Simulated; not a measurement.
# Calculated records

```
Honeycomb BeS monolayer in a perpendicular field
1.0
     3.44049    0.00000    0.00000
    -1.72025    2.97955    0.00000
     0.00000    0.00000   18.00000
S Be
1 1
Direct
  0.66667 0.33333 0.50000
  0.33333 0.66667 0.50000
# method: plane-wave DFT, PBE-D3(BJ), built-in PAW (set soft_1); PAW set soft_1 (and 1 further level or step)
# program: unnamed code
# settings of one run: cutoff 420 eV, 18×18×1 k-mesh, smearing width 0.02585 eV, 1 layers, stack honeycomb BeS monolayer, PAW set soft 1
# cost: 4 runs, 29 s in all on 2 threads of Arm Neoverse V1, shared host (the runs of this entry)
# notes: The program’s warnings: xc potential rough in thin density. Semilocal functionals give gaps that are too small, and excitons are not included.
# gap without field: 4.48 eV
# ionisation energy, upper face: 6.42 eV
# electron affinity, upper face: 1.94 eV
# equivalent conductor thickness, atoms held: 2.51 Å
```

[Logs are printed without paths, hosts, clocks, repeated set-up lines and the standing remarks that a program may print on its own settings, such as how far it seeks lower states.]

[Hosts, paths, dates, database ids (printed as entryN), source tags and the programs' standing remarks are cut or masked in the printed files.]

[Maps of the electrostatic potential energy from the program leave out the sawtooth potential of an applied field or a dipole correction, so their vacuum need not be flat; planar profiles and work functions include it.]
